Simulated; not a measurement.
# Calculated records

```json
{"subject": "KLuFe3Co, from a guessed structure to a relaxed one", "lattice_ang": [[5.3689, -0.0, 0.0], [-2.6845, 4.6496, 0.0], [0.0, 0.0, 4.0754]], "atoms": [["Lu", 0.6667, 0.3333, 0.0], ["Co", 0.3333, 0.6667, 0.0], ["Fe", 0.1929, 0.3858, 0.5], ["Fe", 0.1929, 0.8071, 0.5], ["Fe", 0.6142, 0.8071, 0.5], ["K", 1.0, 0.0, 0.0]], "method": "DFT, PBEsol, plane-wave PAW, files of the set soft_1, scalar-relativistic, ferromagnetic start, cell and ions relaxed at zero pressure; PAW set soft_1 (and 1 further level or step)", "program": "unnamed code", "settings_of_one_run": "cutoff 420 eV, 6×6×6 k-mesh, Fermi-Dirac occupations, smearing width 0.05 eV, collinear spin, PAW set soft 1, starting moments 0 2 3 3 3 0 μB", "cost": "2 runs, 3.3 min in all on 4 threads of INTEL XEON PLATINUM 8581C at 2.10GHz (Emerald Rapids), shared host (the runs of this entry)", "notes": "The run is spin-polarised, with a total moment of 8.15 μB a cell (absolute 9.45). Bands cross the Fermi level, so it is a metal or semimetal at this level. Spin-orbit coupling is left out, which can matter for elements this heavy.", "results": {"space_group_relaxed": "P-6m2", "conventional_cell": "a = 5.369, b = 5.369, c = 4.075 Å; α = 90.0°, β = 90.0°, γ = 120.0°", "volume_per_atom": "16.96 Å³ (guess 22.51)", "total_moment": "8.15 μB in the cell of 6 atoms"}}
```

```json
{"subject": "CdHF: relaxing a made-up structure", "lattice_ang": [[3.5155, 0.0, 0.0], [0.0, 3.5155, 0.0], [0.0, 0.0, 5.3903]], "atoms": [["Cd", 0.5, 0.0, 0.7852], ["Cd", 0.0, 0.5, 0.2148], ["F", 0.5, 1.0, 0.3826], ["F", 0.0, 0.5, 0.6174], ["H", 0.5, 0.5, 0.0], ["H", 1.0, 1.0, 0.0]], "method": "DFT, r2SCAN, plane-wave PAW, files of the set soft_1, scalar-relativistic, no spin, cell and ions relaxed at zero pressure; PAW set soft_1 (and 1 further level or step)", "program": "unnamed code", "settings_of_one_run": "cutoff 500 eV, 7×7×5 k-mesh, Fermi-Dirac occupations, smearing width 0.05 eV, PAW set soft 1", "cost": "2 runs, 31 s in all on 4 threads of INTEL XEON PLATINUM 8581C at 2.10GHz (Emerald Rapids), shared host (the runs of this entry)", "notes": "Bands cross the Fermi level, so it is a metal or semimetal at this level. Semilocal functionals can close a small real gap, so this isn’t settled for compounds with anions.", "results": {"space_group_relaxed": "P4/nmm", "conventional_cell": "a = 3.516, b = 3.516, c = 5.390 Å; α = 90.0°, β = 90.0°, γ = 90.0°", "volume_per_atom": "11.10 Å³ (guess 12.62)"}}
```

[Logs are printed without paths, hosts, clocks, repeated set-up lines and the standing remarks that a program may print on its own settings, such as how far it seeks lower states.]

[Hosts, paths, dates, database ids (printed as entryN), source tags and the programs' standing remarks are cut or masked in the printed files.]
